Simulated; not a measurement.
Entries from a set of simulations; values are calculated unless marked as measured.

**Fe wire along [111], 13 atoms a period: bands along the axis**

The cell holds 13 atoms: 13 Fe. Cell: a = 14.804 Å, b = 13.732 Å, c = 2.436 Å, α = 90.0°, β = 90.0°, γ = 90.0°. Vacuum lies along a and b. The structure's axis is c.

```yaml
method: DFT PBE, plane waves, PAW; relaxation of a wire's period; PAW set soft_1 (and 1 further level or step)
program: unnamed code
settings_of_one_run: cutoff 420 eV, 1×1×33 k-mesh, Fermi-Dirac occupations, smearing width 0.05 eV, collinear spin, PAW set soft 1, starting moments on Fe, summing to 31.2 μB
cost: 2 runs, 14 min in all on 4 threads of Arm Neoverse V1, shared host (the runs of this entry)
notes: The run is spin-polarised, with a total moment of 35.19 μB a cell (absolute 36.63). Values taken over the cell’s volume include its vacuum. No search over magnetic orders was made; another may lie lower.
cell_length_pbe: 2.436 Å
absolute_moment_pbe: 36.6 μB
ballistic_conductance_by_band_crossings_a_lower_bound_pbe: 9 G₀
```

Under PBE the cell's length is 2.44 Å, the absolute moment is 36.63 μB a cell, and the bands cross the Fermi level 18 times between Γ and Z, which gives a perfect wire at least 9 G₀ (opposite crossings within one step of the path cancel in such a count). In the perfect wire the moments were started parallel, and no opposed start was run.

[Logs are printed without paths, hosts, clocks, repeated set-up lines and the standing remarks that a program may print on its own settings, such as how far it seeks lower states.]

[Hosts, paths, dates, database ids (printed as entryN), source tags and the programs' standing remarks are cut or masked in the printed files.]
